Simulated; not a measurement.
## AgSnMo in the AlB2 type: lattice stability ahead of a resistivity run

The plan: relax AgSnMo in the AlB2 type, check its phonons, and, if the lattice is stable, compute its Eliashberg function and ρ(T).

Calculated with an electronic-structure code; DFT PBE, scalar-relativistic, plane waves, PAW; PAW set soft_1.

The structure was built from a prototype and need not be the compound's stable phase.

## (1) The starting structure

Symmetry: P-6m2, No. 187, hexagonal system. Conventional cell: a = 4.035 Å, b = 4.035 Å, c = 4.237 Å, α = 90.00°, β = 90.00°, γ = 120.00°. Mo has 6 Sn at 3.15 Å and 6 Ag at 3.15 Å nearest. Nearest to Sn lie 3 Ag at 2.33 Å and 6 Mo at 3.15 Å. Nearest to Ag lie 3 Sn at 2.33 Å and 6 Mo at 3.15 Å. Farther neighbours are not listed.

## (2) Rough relaxation

Large forces or a large pressure at the start call for a first relaxation with loose thresholds.

Contents of input.yaml:

```yaml
crystal:
  lattice:
    - [4.03487, 0.0, 0.0]
    - [-2.01744, 3.4943, 0.0]
    - [0.0, 0.0, 4.23662]
  atoms:
    - { symbol: Mo, position: [0.0, 0.0, 0.0] }
    - { symbol: Sn, position: [0.33333333, 0.66666667, 0.5] }
    - { symbol: Ag, position: [0.66666667, 0.33333333, 0.5] }
kpoints:
  mp_grid: { grid: [6, 6, 6] }
hamiltonian:
  xc: pbe
  pseudopotentials: { kind: paw, paw: { folder: soft_1 } }
scf:
  occupations: { method: gaussian, width: 0.1 }
output:
  forces: true
  stress: true
  eigenvalues: true
relax:
  adjacent_minimum: "off"
  f_tol: 0.05
  max_steps: 80
  cell: { stress_tol: 0.5 }
```

On the command line:

```bash
$ dft run input.yaml --threads 4 --pin off --max-ram 12288MiB --backend cpu --events-out ev --progress --plain --runs-dir out
```

Numbers of over 12 decimals in the logs are rounded to 6 here.

The log of the run:

```text
The last accepted step is kept in <dir> (removed where the run ends without a failure and the disk answers)
Engine: dft, x86_64-unknown-linux-gnu
Pseudopotentials: kind: paw
Pseudopotential: Mo, paw, valence charge 14, recommended cutoff 420 eV (normal), soft_1/Mo.paw
Pseudopotential: Sn, paw, valence charge 14, recommended cutoff 420 eV (normal), soft_1/Sn.paw
Pseudopotential: Ag, paw, valence charge 19, recommended cutoff 420 eV (normal), soft_1/Ag.paw
Functional definition: PBE
  parameter kappa = 0.804
  parameter beta = 0.066725
  exchange = pbe_x(kappa = kappa, mu = beta*pi^2/3)
  correlation = pbe_c(beta = beta)
Crystal: 3 atoms, lattice volume = 59.732 Å³
Basis set: ecut = 420 eV, 1167 PW (Γ), exchange–correlation on 54×54×60 points (8 copies of the dense FFT grid, shifted against one another)
Bands: 29, of which v1, the nominal top of the filled ones, is band 24 counted from 1 (23 counted from 0)
Symmetry: 12 space group operations
Space group: P-6m2 (ITA 187), of the structure as read, at distance tolerance 3.9e-5 Å
k-points: 28 of 216 (time reversal used)
Non-local potential: Mo, projectors of the file, l = 0: 3, l = 1: 2, l = 2: 2, l = 3: 1
Non-local potential: Sn, projectors of the file, l = 0: 2, l = 1: 2, l = 2: 2, l = 3: 1
Non-local potential: Ag, projectors of the file, l = 0: 3, l = 1: 2, l = 2: 2, l = 3: 1
PAW form: soft (Blöchl's): semilocal exchange-correlation on the pseudo side does not see the compensation charge
PAW one-centre angular grid: Mo, 590 points (default); XC on 64 Gauss nodes
PAW one-centre angular grid: Sn, 590 points (default); XC on 64 Gauss nodes
PAW one-centre angular grid: Ag, 590 points (default); XC on 64 Gauss nodes
Initial density: superposition of atomic densities (chi_scale 0.1, normalization cell, long waves kept (reshape's long-wave potential 0.00 eV rms))
Initial wavefunctions: pseudopotential atomic-orbital guess
Functional: x = pbe(κ = 0.804, μ = 0.219515), c = pbe(β = 0.066725)
SCF iter   1: F=—  HF=-18568.328366 eV  |F-HF|=—  |Δ(HF+E_count)|=         —  Δρ=8.88e-2  dr2=8.19e0  ethr=3.10e-3  ⟨swp⟩=6.1  Hψ=3379  notcnv=0
preconditioner: auto → Kerker (q_TF=auto, 2.621 Å⁻¹)  [metal: Δε(μ)=0.044 eV  Ē_g=13.425 eV  σ=0.100 eV  W_gap=0.24  n_scr=20 (ndim 8)  ℏωp=26.8 eV  f_vac=0.000  D(μ)=2.37/eV (n_scr^D=20)]
SCF iter   2: F=—  HF=-18566.660357 eV  |F-HF|=—  |Δ(HF+E_count)|=    1.67e0  Δρ=2.88e-2  dr2=6.16e-1  ethr=3.10e-3  ⟨swp⟩=2.7  Hψ=1728  notcnv=0  defer=15
SCF iter   3: F=—  HF=-18566.551181 eV  |F-HF|=—  |Δ(HF+E_count)|=   1.09e-1  Δρ=1.19e-2  dr2=6.20e-2  ethr=1.31e-3  ⟨swp⟩=2.2  Hψ=1122  notcnv=0  defer=15
SCF iter   4: F=—  HF=-18566.554029 eV  |F-HF|=—  |Δ(HF+E_count)|=   2.85e-3  Δρ=3.50e-3  dr2=9.94e-3  ethr=1.32e-4  ⟨swp⟩=2.3  Hψ=1494  notcnv=0  defer=12
SCF iter   5: F=—  HF=-18566.552890 eV  |F-HF|=—  |Δ(HF+E_count)|=   1.14e-3  Δρ=8.70e-4  dr2=5.02e-4  ethr=2.11e-5  ⟨swp⟩=2.2  Hψ=1131  notcnv=0  defer=12
SCF iter   6: F=—  HF=-18566.552895 eV  |F-HF|=—  |Δ(HF+E_count)|=   4.74e-6  Δρ=3.37e-4  dr2=1.32e-4  ethr=1.07e-6  ⟨swp⟩=2.0  Hψ=1097  notcnv=0  defer=12
SCF iter   7: F=—  HF=-18566.552877 eV  |F-HF|=—  |Δ(HF+E_count)|=   1.80e-5  Δρ=8.95e-5  dr2=9.67e-6  ethr=2.80e-7  ⟨swp⟩=2.6  Hψ=1070  notcnv=0  defer=12
SCF iter   8: F=—  HF=-18566.552878 eV  |F-HF|=—  |Δ(HF+E_count)|=   1.33e-6  Δρ=2.64e-5  dr2=6.02e-7  ethr=2.06e-8  ⟨swp⟩=2.2  Hψ=1157  notcnv=0  defer=12
SCF iter   9: F=-18566.552878 eV  HF=-18566.552878 eV  |F-HF|=3.46e-8  |Δ(HF+E_count)|=   1.16e-7  Δρ=8.77e-6  dr2=6.91e-8  ethr=2.13e-10  ⟨swp⟩=8.2  Hψ=3322  notcnv=0
SCF 1 converged in 9 iterations: F = -18566.552878 eV  dr2 = 6.91e-8
  greatest PAW one-centre occupation: 1.002 electrons in one spin orbital (limit 2), on the Ag atom at site 2 (counted from 0), in its partial waves of l = 0
relax step   1: F+E_penalty+E_count = -18566.55287828 eV  Δ(F+E_penalty+E_count) = +0.000e0 eV  max|allowed force component| = 1.912e-16 eV/Å  Δτ_max = 0.0000 Å  P = +13.877 GPa  Ω = 59.732 Å³  (9 SCF iters, dr2 threshold 1.00e-7 eV, accepted)
Crystal: 3 atoms, lattice volume = 62.210 Å³
Basis set: ecut = 420 eV, 1207 PW (Γ), exchange–correlation on 54×54×60 points (8 copies of the dense FFT grid, shifted against one another)
Initial density: handed on by an earlier stage of this run
Initial wavefunctions: those handed on with the density
iter 1 solved again at ethr=8.69e-5 eV; its pass at ethr=3.10e-3 eV (dr2=4.08e-2 eV) is discarded
SCF iter   1: F=—  HF=-18567.604112 eV  |F-HF|=—  |Δ(HF+E_count)|=         —  Δρ=7.74e-3  dr2=4.14e-2  ethr=8.69e-5  ⟨swp⟩=1.0  Hψ=4660  notcnv=0
preconditioner: auto → Kerker (q_TF=auto, 2.604 Å⁻¹)  [metal: Δε(μ)=0.020 eV  Ē_g=12.539 eV  σ=0.100 eV  W_gap=0.11  n_scr=20 (ndim 8)  ℏωp=26.2 eV  f_vac=0.000  D(μ)=4.13/eV (n_scr^D=46)]
SCF iter   2: F=—  HF=-18567.598632 eV  |F-HF|=—  |Δ(HF+E_count)|=   5.48e-3  Δρ=4.14e-3  dr2=1.24e-2  ethr=8.69e-5  ⟨swp⟩=1.0  Hψ=813  notcnv=0
SCF iter   3: F=—  HF=-18567.597411 eV  |F-HF|=—  |Δ(HF+E_count)|=   1.22e-3  Δρ=9.49e-4  dr2=8.01e-4  ethr=2.63e-5  ⟨swp⟩=2.2  Hψ=982  notcnv=0
SCF iter   4: F=—  HF=-18567.597363 eV  |F-HF|=—  |Δ(HF+E_count)|=   4.86e-5  Δρ=2.29e-4  dr2=3.47e-5  ethr=1.70e-6  ⟨swp⟩=2.2  Hψ=1108  notcnv=0
SCF iter   5: F=—  HF=-18567.597398 eV  |F-HF|=—  |Δ(HF+E_count)|=   3.57e-5  Δρ=5.07e-5  dr2=1.77e-6  ethr=7.38e-8  ⟨swp⟩=2.0  Hψ=1118  notcnv=0
SCF iter   6: F=-18567.597398 eV  HF=-18567.597398 eV  |F-HF|=5.00e-8  |Δ(HF+E_count)|=   2.12e-9  Δρ=1.35e-5  dr2=1.53e-7  ethr=6.38e-10  ⟨swp⟩=6.4  Hψ=3478  notcnv=0
SCF 2 converged in 6 iterations: F = -18567.597398 eV  dr2 = 1.53e-7
relax step   2: F+E_penalty+E_count = -18567.59739829 eV  Δ(F+E_penalty+E_count) = -1.045e0 eV  max|allowed force component| = 6.168e-17 eV/Å  Δτ_max = 0.0000 Å  P = +1.788 GPa  Ω = 62.210 Å³  energy of the carried Pulay correction = -1.069e-3 eV  (6 SCF iters, dr2 threshold 3.00e-7 eV, accepted)
Crystal: 3 atoms, lattice volume = 60.989 Å³
Basis set: ecut = 420 eV, 1195 PW (Γ), exchange–correlation on 54×54×60 points (8 copies of the dense FFT grid, shifted against one another)
iter 1 solved again at ethr=2.02e-5 eV; its pass at ethr=3.10e-3 eV (dr2=9.52e-3 eV) is discarded
SCF iter   1: F=—  HF=-18568.081303 eV  |F-HF|=—  |Δ(HF+E_count)|=         —  Δρ=4.12e-3  dr2=9.58e-3  ethr=2.02e-5  ⟨swp⟩=2.0  Hψ=4520  notcnv=0
preconditioner: auto → Kerker (q_TF=auto, 2.612 Å⁻¹)  [metal: Δε(μ)=0.002 eV  Ē_g=12.561 eV  σ=0.100 eV  W_gap=0.01  n_scr=20 (ndim 8)  ℏωp=26.5 eV  f_vac=0.000  D(μ)=5.26/eV (n_scr^D=70)]
[...]
relax step   4: F+E_penalty+E_count = -18568.48887883 eV  Δ(F+E_penalty+E_count) = -4.086e-1 eV  max|allowed force component| = 8.018e-17 eV/Å  Δτ_max = 0.0000 Å  P = -0.234 GPa  Ω = 59.410 Å³  energy of the carried Pulay correction = -5.202e-4 eV  (6 SCF iters, dr2 threshold 3.00e-7 eV, accepted)
relax step   5: F+E_penalty+E_count = -18568.84474971 eV  Δ(F+E_penalty+E_count) = -3.559e-1 eV  max|allowed force component| = 1.789e-16 eV/Å  Δτ_max = 0.0000 Å  P = +0.215 GPa  Ω = 57.606 Å³  energy of the carried Pulay correction = -7.901e-5 eV  (7 SCF iters, dr2 threshold 3.00e-7 eV, accepted)
relax step   6: F+E_penalty+E_count = -18569.18654890 eV  Δ(F+E_penalty+E_count) = -3.418e-1 eV  max|allowed force component| = 8.635e-17 eV/Å  Δτ_max = 0.0000 Å  P = +1.231 GPa  Ω = 55.823 Å³  energy of the carried Pulay correction = +3.730e-4 eV  (7 SCF iters, dr2 threshold 3.00e-7 eV, accepted)
relax step   7: F+E_penalty+E_count = -18569.46709123 eV  Δ(F+E_penalty+E_count) = -2.805e-1 eV  max|allowed force component| = 9.869e-17 eV/Å  Δτ_max = 0.0000 Å  P = +3.112 GPa  Ω = 54.133 Å³  energy of the carried Pulay correction = +8.075e-4 eV  (6 SCF iters, dr2 threshold 3.00e-7 eV, accepted)
relax step   8: F+E_penalty+E_count = -18569.51307947 eV  Δ(F+E_penalty+E_count) = -4.599e-2 eV  max|allowed force component| = 7.170e-17 eV/Å  Δτ_max = 0.0000 Å  P = +1.283 GPa  Ω = 54.435 Å³  energy of the carried Pulay correction = +4.831e-4 eV  (6 SCF iters, dr2 threshold 3.00e-7 eV, accepted)
relax step   9: F+E_penalty+E_count = -18569.54380095 eV  Δ(F+E_penalty+E_count) = -3.072e-2 eV  max|allowed force component| = 4.626e-17 eV/Å  Δτ_max = 0.0000 Å  P = -1.671 GPa  Ω = 55.602 Å³  energy of the carried Pulay correction = +1.459e-4 eV  (6 SCF iters, dr2 threshold 3.00e-7 eV, accepted)
relax step  10: F+E_penalty+E_count = -18569.54828905 eV  Δ(F+E_penalty+E_count) = -4.488e-3 eV  max|allowed force component| = 2.853e-17 eV/Å  Δτ_max = 0.0000 Å  P = +0.017 GPa  Ω = 54.923 Å³  energy of the carried Pulay correction = +3.860e-4 eV  (6 SCF iters, dr2 threshold 3.00e-7 eV, accepted)
relax step  11: F+E_penalty+E_count = -18569.56293460 eV  Δ(F+E_penalty+E_count) = -1.465e-2 eV  max|allowed force component| = 2.930e-17 eV/Å  Δτ_max = 0.0000 Å  P = +0.524 GPa  Ω = 54.923 Å³  stress off target by 8.58e-1 GPa  SCF on the basis re-selected at this cell (its energy is not comparable with the rows above)  (6 SCF iters)
relax step  12: F+E_penalty+E_count = -18569.56380511 eV  Δ(F+E_penalty+E_count) = -8.705e-4 eV  max|allowed force component| = 9.252e-17 eV/Å  Δτ_max = 0.0000 Å  P = +0.054 GPa  Ω = 55.108 Å³  energy of the carried Pulay correction = -6.210e-5 eV  (6 SCF iters, dr2 threshold 3.00e-7 eV, accepted)
iter 1 solved again at ethr=4.71e-8 eV; its pass at ethr=3.10e-3 eV (dr2=2.21e-5 eV) is discarded
SCF iter   1: F=—  HF=-18569.563845 eV  |F-HF|=—  |Δ(HF+E_count)|=         —  Δρ=5.98e-5  dr2=4.75e-8  ethr=4.71e-8  ⟨swp⟩=4.1  Hψ=5408  notcnv=0
preconditioner: auto → none  [metal: Δε(μ)=0.034 eV  Ē_g=12.943 eV  σ=0.100 eV  W_gap=0.19  n_scr=8 (ndim 8)  ℏωp=27.9 eV  f_vac=0.000  D(μ)=2.90/eV (n_scr^D=26)]
SCF iter   2: F=—  HF=-18569.563865 eV  |F-HF|=—  |Δ(HF+E_count)|=   2.06e-5  Δρ=2.98e-5  dr2=1.22e-8  ethr=1.01e-10  ⟨swp⟩=2.1  Hψ=1468  notcnv=0
iter 3 did not close the SCF: its close was put off for the readings that it lacked (scf_convergence_deferred on its scf_iter line)
SCF iter   3: F=-18569.563867 eV  HF=-18569.563867 eV  |F-HF|=1.55e-8  |Δ(HF+E_count)|=   1.39e-6  Δρ=3.97e-6  dr2=2.40e-9  ethr=2.59e-11  ⟨swp⟩=2.0  Hψ=956  notcnv=0
iter 4 did not close the SCF: its close was put off for the readings that it lacked (scf_convergence_deferred on its scf_iter line)
SCF iter   4: F=-18569.563867 eV  HF=-18569.563867 eV  |F-HF|=7.28e-12  |Δ(HF+E_count)|=   1.70e-8  Δρ=2.74e-7  dr2=4.23e-11  ethr=5.10e-12  ⟨swp⟩=2.4  Hψ=1326  notcnv=0
iter 5 did not close the SCF: its close was put off for the readings that it lacked (scf_convergence_deferred on its scf_iter line)
SCF iter   5: F=-18569.563867 eV  HF=-18569.563867 eV  |F-HF|=1.09e-11  |Δ(HF+E_count)|=    0.00e0  Δρ=1.28e-7  dr2=5.75e-12  ethr=1.00e-12  ⟨swp⟩=1.0  Hψ=812  notcnv=0
iter 6 did not close the SCF: its close was put off for the readings that it lacked (scf_convergence_deferred on its scf_iter line)
SCF iter   6: F=-18569.563867 eV  HF=-18569.563867 eV  |F-HF|=3.64e-12  |Δ(HF+E_count)|=  7.28e-12  Δρ=1.31e-8  dr2=7.97e-14  ethr=1.00e-12  ⟨swp⟩=1.0  Hψ=812  notcnv=0
SCF iter   7: F=-18569.563867 eV  HF=-18569.563867 eV  |F-HF|=7.28e-12  |Δ(HF+E_count)|=  3.64e-12  Δρ=4.73e-9  dr2=1.06e-14  ethr=1.00e-12  ⟨swp⟩=1.0  Hψ=1736  notcnv=0
SCF 13 converged in 7 iterations: F = -18569.563867 eV  dr2 = 1.06e-14
relax step  13: F+E_penalty+E_count = -18569.56386688 eV  Δ(F+E_penalty+E_count) = -6.177e-5 eV  max|allowed force component| = 8.327e-17 eV/Å  Δτ_max = 0.0000 Å  P = +0.053 GPa  Ω = 55.108 Å³  stress off target by 8.07e-2 GPa  SCF on the basis re-selected at this cell (its energy is not comparable with the rows above)  (7 SCF iters)
basis re-selected at this cell: Δ(F+E_penalty+E_count) = -6.177e-5 eV, ΔP = -0.001 GPa vs the last step (what re-selecting the basis moved, of the pressure what is left beyond the Pulay correction that the steps carried, after the strain that the cell walked since its last selection, with what the two solves' SCF thresholds leave and, on support functions, any second-order correction that the steps lacked; it is no m [...]
SCF converged after 7 iterations
Free energy (F): -18569.563867 eV
Harris-Foulkes:  -18569.563867 eV  (|F-HF|=7.28e-12)
Internal energy: -18569.549367 eV  (E = F + TS)
E sigma→0 (E₀):  -18569.556617 eV
Entropy (-TS):   -0.014500 eV (-4.833 meV/atom)
Fermi energy:    17.053215 eV
--- Per-component energies (eV) ---
  E_band       = -354.998896
  E_kinetic    = 1056.038568
  E_local      = -3954.151166  (includes V_loc(G=0)·N_el)
  E_nonlocal   = 326.944824
  E_hartree    = 1850.079773
  E_xc         = -460.164772
  E_vxc        = -500.260789  (∫ρ·V_xc dr)
  E_paw        = -11537.419530  (= ΣΔE_a)
  E_vpaw       = -983.730591  (= ΣTr[D̂ρ^β])
  E_aug_tail   = 0.000715  (compensation charges beyond the density's cutoff)
  E_ewald      = -5850.877781
  E_smearing   = -0.014500  (= −TS)
  E_closure    = -0.000000  (closes the sum)
  Σ components = -18569.563867   (vs F -18569.563867, Δ=0.00e0)
--- Forces (eV/Å), atoms counted from 1 ---
  atom   1  Mo    -0.00000000    -0.00000000     0.00000000
  atom   2  Sn    -0.00000000    -0.00000000     0.00000000
  atom   3  Ag     0.00000000     0.00000000     0.00000000
  max |Σ_I F_I| component: 1.94e-16 eV/Å
--- Stress (GPa, compression-positive) ---
        0.080730      -0.000000       0.000000
       -0.000000       0.080730       0.000000
        0.000000       0.000000      -0.002619
  P = ⅓ Tr σ = 0.0529 GPa (0.529 kbar)
--- Band table (eV; the first three rows and the last of 28) ---
  k-point 0: bands = [... 20 lower, 14.2454, 14.4232, 17.3058, 18.3510, 18.3510, 19.6301, 19.6301, 21.5069, ... 1 higher]
  k-point 1: bands = [... 20 lower, 14.8587, 15.2265, 17.1468, 17.1468, 17.5918, 20.8548, 20.8548, 20.8679, ... 1 higher]
  k-point 2: bands = [... 20 lower, 16.0187, 16.0187, 16.1478, 16.1478, 18.5739, 19.0721, 20.5320, 20.5320, ... 1 higher]
  k-point 27: bands = [... 20 lower, 14.6594, 15.9094, 16.0031, 17.8460, 17.9475, 18.4156, 18.5771, 20.2767, ... 1 higher]
--- Relaxed structure (11 steps of the walk, 11 accepted, 2 SCFs on fresh bases) ---
  F+E_penalty+E_count = -18569.56386688 eV   max|allowed force component| = 8.327e-17 eV/Å   (the final SCF, on the basis selected at the relaxed cell)
  cell:  # Å, volume = 55.1079 Å³
    - [4.683838, 3.3510560726485874e-6, 0.0]
    - [-2.341922, 4.056321, 0.0]
    - [0.0, 0.0, 2.900544]
  atoms:
    - { symbol: Mo, position: [0, 0, 0.0] }
    - { symbol: Sn, position: [0.333333, 0.666667, 0.500000] }
    - { symbol: Ag, position: [0.666667, 0.333333, 0.500000] }
```

The job ended after 13 s (4 threads of AMD EPYC 7B13 (Zen 3), shared host; peak memory 0.47 GiB).

Relaxation path:

```
step  energy less that of the first step (eV)  largest force component (eV/Å)  pressure (GPa)  volume (Å³)
   1                                   0.0000                          0.0000           13.88        59.73
   2                                  -1.0445                          0.0000            1.79        62.21
   3                                  -1.5274                          0.0000            0.27        60.99
   4                                  -1.9360                          0.0000           -0.23        59.41
   5                                  -2.2919                          0.0000            0.21        57.61
   6                                  -2.6337                          0.0000            1.23        55.82
   7                                  -2.9142                          0.0000            3.11        54.13
   8                                  -2.9602                          0.0000            1.28        54.43
   9                                  -2.9909                          0.0000           -1.67        55.60
  10                                  -2.9954                          0.0000            0.02        54.92
 11*                                  -3.0101                          0.0000            0.52        54.92
  12                                  -3.0109                          0.0000            0.05        55.11
 13*                                  -3.0110                          0.0000            0.05        55.11
```

Relaxation steps marked * repeat the geometry before them on a plane-wave basis chosen anew for their cell, so energy and pressure can jump there.

Forces are held to the 12 operations that the run works with; a distortion that breaks them can't arise in this run.

```
     cell as run  before  after   change
           a (Å)   4.035  4.684  +16.1 %
           b (Å)   4.035  4.684  +16.1 %
           c (Å)   4.237  2.901  -31.5 %
volume (Å³/atom)   19.91  18.37   -7.7 %
```

Final coordinates:

```xyz
3
Lattice="4.6838 0.0000 0.0000 -2.3419 4.0563 0.0000 0.0000 0.0000 2.9005" Properties=species:S:1:pos:R:3 pbc="T T T"
Mo    0.0000    0.0000    0.0000
Sn    0.0000    2.7042    1.4503
Ag    2.3419    1.3521    1.4503
```

Numbers from this step:

* pressure: 0.05295 GPa
* volume per atom: 18.37 Å³/atom
* metallic on mesh: yes
* gap on the k-mesh: 0 eV

The largest force is now zero by symmetry and the largest stress component 0.081 GPa.

## (3) Relaxing cell and atoms

Lattice constant and positions set the bands and the force constants, so the cell is relaxed first.

input.yaml, the sections that differ from step 2:

```yaml
crystal:
  lattice:
    - [4.6838380408, 3.3511e-06, 0.0]
    - [-2.3419219225, 4.056321055, 0.0]
    - [0.0, 0.0, 2.9005443088]
  atoms:
    - { symbol: Mo, position: [0.0, 0.0, 0.0] }
    - { symbol: Sn, position: [0.3333333333, 0.6666666667, 0.5] }
    - { symbol: Ag, position: [0.6666666667, 0.3333333333, 0.5] }
kpoints:
  mp_grid: { grid: [9, 9, 10] }
relax:
  adjacent_minimum: "off"
  f_tol: 0.005
  max_steps: 80
  cell: { stress_tol: 0.05 }
# hamiltonian, scf, output: as in step 2
```

The log of the run:

```text
[the first part of the log is left out]
  E_vxc        = -500.265695  (∫ρ·V_xc dr)
  E_paw        = -11537.441879  (= ΣΔE_a)
  E_vpaw       = -983.766366  (= ΣTr[D̂ρ^β])
  E_aug_tail   = 0.000717  (compensation charges beyond the density's cutoff)
  E_ewald      = -5850.485485
  E_smearing   = -0.013114  (= −TS)
  E_closure    = 0.000000  (closes the sum)
  Σ components = -18569.580724   (vs F -18569.580724, Δ=0.00e0)
[...]
--- Stress (GPa, compression-positive) ---
       -0.047708       0.000000       0.000000
        0.000000      -0.047708      -0.000000
        0.000000      -0.000000      -0.038316
  P = ⅓ Tr σ = -0.0446 GPa (-0.446 kbar)
--- Band table (eV; the first three rows and the last of 72) ---
[...]
--- Relaxed structure (3 steps of the walk, 3 accepted, 1 SCFs on fresh bases) ---
[...]
cell:  # Å, volume = 55.1233 Å³
    - [4.688214, 3.354208714232314e-6, 0.0]
    - [-2.344110, 4.060110, 0.0]
    - [0.0, 0.0, 2.895943]
  atoms:
    - { symbol: Mo, position: [0, 0, 0.0] }
    - { symbol: Sn, position: [0.333333, 0.666667, 0.5] }
    - { symbol: Ag, position: [0.666667, 0.333333, 0.5] }
```

Run time: 8.9 s. Hardware: 4 threads; peak memory 0.55 GiB; 33 s of CPU time.

Relaxation path:

```
step  energy less that of the first step (eV)  largest force component (eV/Å)  pressure (GPa)  volume (Å³)
   1                                   0.0000                          0.0000           -0.01        55.11
   2                                   0.0000                          0.0000            0.11        55.06
   3                                  -0.0001                          0.0000           -0.04        55.12
   4                                  -0.0001                          0.0000           -0.04        55.12
```

The log counts 1 steps on a newly chosen plane-wave basis, not all of them marked here; energy and pressure can jump at such steps.

```
conventional cell, symmetrised  before  after  change
                         a (Å)   4.684  4.688  +0.1 %
                         b (Å)   4.684  4.688  +0.1 %
                         c (Å)   2.901  2.896  -0.2 %
              volume (Å³/atom)   18.37  18.37  +0.0 %
```

Final coordinates:

```cif
data_structure
_symmetry_space_group_name_H-M 'P 1'
_symmetry_Int_Tables_number 1
_cell_length_a 4.6882
_cell_length_b 4.6882
_cell_length_c 2.8959
_cell_angle_alpha 90.000
_cell_angle_beta 90.000
_cell_angle_gamma 120.000
_cell_volume 55.12
loop_
_atom_site_label
_atom_site_type_symbol
_atom_site_fract_x
_atom_site_fract_y
_atom_site_fract_z
_atom_site_occupancy
Mo1 Mo 0.00000 0.00000 0.00000 1
Sn2 Sn 0.33333 0.66667 0.50000 1
Ag3 Ag 0.66667 0.33333 0.50000 1
```

This step gave:

| Item | Value |
| --- | --- |
| pressure | -0.04458 GPa |

The largest force is now zero by symmetry and the largest stress component 0.048 GPa.

(Continued in part 2 of 3.)

[Logs are printed without paths, hosts, clocks, repeated set-up lines and the standing remarks that a program may print on its own settings, such as how far it seeks lower states.]

[Hosts, paths, dates, database ids (printed as entryN), source tags and the programs' standing remarks are cut or masked in the printed files.]
